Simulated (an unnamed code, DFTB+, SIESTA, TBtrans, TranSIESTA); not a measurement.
## thiophenedithiolate between two C chains: electron transport

Which level of theory is enough for the transmission of thiophenedithiolate between two C chains? The current runs along the third cell vector; the first and last atoms are layers of the leads.

Calculated with SIESTA 5.4.2, TranSIESTA 5.4.2, TBtrans 5.4.2, the unnamed code and DFTB+ 25.1 with libNEGF; PBE, numerical atomic orbitals (DZP), PseudoDojo norm-conserving files converted to PSML; other levels are named step by step, in the first sound run; inputs show where later runs differ.

### 1. The starting structure

The cell holds 25 atoms: 20 C, 3 S and 2 H. Cell: a = 14.746 Å, b = 9.000 Å, c = 26.761 Å, α = 90.0°, β = 90.0°, γ = 90.0°. Regions: left electrode layer, 6 atoms (6 C); scattering region, 13 atoms (8 C, 3 S and 2 H); right electrode layer, 6 atoms (6 C). Vacuum lies along a and b. The structure's axis is c.

Structure file:

```xyz
25
Lattice="14.7455 0.0000 0.0000 0.0000 9.0000 0.0000 0.0000 0.0000 26.7609" Properties=species:S:1:pos:R:3
C     7.3728    4.5000    0.6400
C     7.3728    4.5000    1.9200
C     7.3728    4.5000    3.2000
C     7.3728    4.5000    4.4800
C     7.3728    4.5000    5.7600
C     7.3728    4.5000    7.0400
C     7.3728    4.5000    8.3200
C     7.3728    4.5000    9.6000
S     8.9019    4.5000   10.4511
H    11.4955    4.5000   12.0562
C     9.3234    4.5000   12.1510
C    10.6003    4.5000   12.6666
S     8.1391    4.5000   13.3804
C    10.6003    4.5000   14.0943
C     9.3234    4.5000   14.6098
H    11.4955    4.5000   14.7047
S     8.9019    4.5000   16.3098
C     7.3728    4.5000   17.1609
C     7.3728    4.5000   18.4409
C     7.3728    4.5000   19.7209
C     7.3728    4.5000   21.0009
C     7.3728    4.5000   22.2809
C     7.3728    4.5000   23.5609
C     7.3728    4.5000   24.8409
C     7.3728    4.5000   26.1209
```

### 2. The electrode

The half-infinite leads enter through self-energies, which come from the Hamiltonian of one bulk principal layer. This run also gives the lead's Fermi level, to which the junction is matched.

ELEC.fdf

```
SystemLabel ELEC
NumberOfAtoms 6
NumberOfSpecies 3
%block ChemicalSpeciesLabel
  1 6 C
  2 16 S
  3 1 H
%endblock ChemicalSpeciesLabel
LatticeConstant 1.0 Ang
%block LatticeVectors
  14.745521 0.000000 0.000000
  0.000000 9.000000 0.000000
  0.000000 0.000000 7.680000
%endblock LatticeVectors
AtomicCoordinatesFormat Ang
%block AtomicCoordinatesAndAtomicSpecies
  7.372760 4.500000 0.640000 1
  7.372760 4.500000 1.920000 1
  7.372760 4.500000 3.200000 1
  7.372760 4.500000 4.480000 1
  7.372760 4.500000 5.760000 1
  7.372760 4.500000 7.040000 1
%endblock AtomicCoordinatesAndAtomicSpecies
XC.Functional GGA
XC.Authors PBE
PAO.BasisSize DZP
PAO.EnergyShift 0.01 Ry
PAO.SplitNorm 0.15
Mesh.Cutoff 250 Ry
ElectronicTemperature 300 K
Spin non-polarized
MaxSCFIterations 200
SCF.MustConverge true
SCF.DM.Tolerance 0.0001
SCF.H.Tolerance 0.001 eV
SCF.Mixer.Method Pulay
SCF.Mixer.Weight 0.1
SCF.Mixer.History 10
WriteMullikenPop 1
%block kgrid.MonkhorstPack
  1 0 0 0.0
  0 1 0 0.0
  0 0 40 0.0
%endblock kgrid.MonkhorstPack
Diag.ParallelOverK true
TS.HS.Save true
TS.DE.Save true
```

On the command line:

```
> OMP_NUM_THREADS=1 mpirun -n 2 siesta ELEC.fdf > dzp.lead.out
```

The program printed:

```text
[set-up: chosen lines alone; mixer, timer, moment and ruler lines and repeats of a warning are left out throughout]
                           *  WELCOME TO SIESTA  *
reinit: Reading from file ELEC.fdf
reinit: System Label: ELEC
%block PAO.Basis                 # Define Basis set
# WARNING: This information might be incomplete!
C                     2                    # Species label, number of l-shells
 n=2   0   2                         # n, l, Nzeta
   4.484      3.048
   1.000      1.000
 n=2   1   2 P   1                   # n, l, Nzeta, Polarization, NzetaPol
   5.436      3.692
   1.000      1.000
S                     2                    # Species label, number of l-shells
 n=3   0   2                         # n, l, Nzeta
   4.449      3.085
   1.000      1.000
 n=3   1   2 P   1                   # n, l, Nzeta, Polarization, NzetaPol
   5.501      3.851
   1.000      1.000
H                     1                    # Species label, number of l-shells
 n=1   0   2 P   1                   # n, l, Nzeta, Polarization, NzetaPol
   5.233      3.529
   1.000      1.000
%endblock PAO.Basis
siesta: System type = chain
initatomlists: Number of atoms, orbitals, and projectors:      6    78    48
redata: Spin configuration                          = none
redata: Mesh Cutoff                                 =   250.0000 Ry
redata: Max. number of SCF Iter                     =      200
Total number of electrons:    24.000000
siesta: k-grid: Number of k-points = 21
Attempting to read DM from file... Failed...
InitMesh: MESH = 144 x 90 x 80 = 1036800
InitMesh: Mesh cutoff (required, used) =   250.000   263.577 Ry
[...]
iscf     Eharris(eV)        E_KS(eV)     FreeEng(eV)     dDmax    Ef(eV) dHmax(eV)
   scf:    1     -981.217897     -973.692775     -973.696461  1.930715 -6.344981  3.848843
   scf:    2     -973.997900     -973.847393     -973.851078  0.010754 -6.099876  3.271077
   scf:    3     -974.534969     -974.262699     -974.266379  0.067541 -4.748977  0.082756
   scf:    4     -974.116696     -974.200755     -974.204437  0.031246 -5.409108  1.292379
   scf:    5     -974.304324     -974.263125     -974.266806  0.028305 -4.826155  0.020307
mix: Pulay -- inversion failed, > SVD [rank/size] 2 / 4
   scf:    6     -974.263146     -974.263138     -974.266819  0.000471 -4.816483  0.000458
   scf:    7     -974.263138     -974.263138     -974.266819  0.000014 -4.816526  0.000468
SCF Convergence by DM+H criterion
max |DM_out - DM_in|         :     0.0000138941
max |H_out - H_in|      (eV) :     0.0004684709
SCF cycle converged after 7 iterations
[...]
siesta: E_KS(eV) =             -974.2631
[...]
Max    0.004543    constrained
[...]
siesta: Final energy (eV):
siesta:  Band Struct. =    -314.157265
siesta:       Kinetic =     656.701422
siesta:       Hartree =    1627.951386
siesta:         Edftu =       0.000000
siesta:       Eso     =       0.000000
siesta:    Ext. field =       0.000000
siesta:         Exch. =    -314.770036
siesta:         Corr. =     -28.551817
siesta:     Bulk bias =       0.000000
siesta:   Exch.-corr. =    -343.321854
siesta:  Ion-electron =   -3853.203822
siesta:       Ion-ion =     937.609729
siesta:       Ekinion =       0.000000
siesta: D3 dispersion =       0.000000
siesta:         Total =    -974.263138
siesta:         Fermi =      -4.816526
[...]
WARNING: BASIS_ENTHALPY and BASIS_HARRIS_ENTHALPY files are deprecated. They will be removed in future releases.
[...]
Mulliken Atomic Populations:
Atom #   charge [q] valence [e]  Species
     1     0.000021    3.999979  C
     2    -0.000041    4.000041  C
     3     0.000021    3.999979  C
     4     0.000021    3.999979  C
     5    -0.000041    4.000041  C
     6     0.000021    3.999979  C
--------------------
 Total     0.000000
[...]
Job completed
Job completed
```

It took 5.1 s on 2 MPI ranks of Intel Xeon Platinum 8559C (Emerald Rapids), shared host; peak memory 0.47 GiB.

This step gave:

| Quantity | Value |
| --- | --- |
| free energy | -974.2668 eV |
| Fermi energy | -4.817 eV |
| orbitals | 78 |
| largest coupling past the next principal layer | 0 eV |

SIESTA lists orbital radii in bohr. The longest on the lead's atoms, 5.44 bohr, is 2.88 Å, so two such orbitals overlap up to 5.75 Å; the nearest atoms of layers two apart are 8.96 Å apart. The projectors of the pseudopotentials let the Hamiltonian reach a little farther than the overlap.

A principal layer may touch only the next one. The stored Hamiltonian has no element past the next layer.

[end of part 1 of 7]

[Logs are printed without paths, hosts, clocks, repeated set-up lines and the standing remarks that a program may print on its own settings, such as how far it seeks lower states.]

[Hosts, paths, dates, database ids (printed as entryN), source tags and the programs' standing remarks are cut or masked in the printed files.]

[The hand estimate by Mott's formula is printed only where it lies within 25 % of the full integral.]
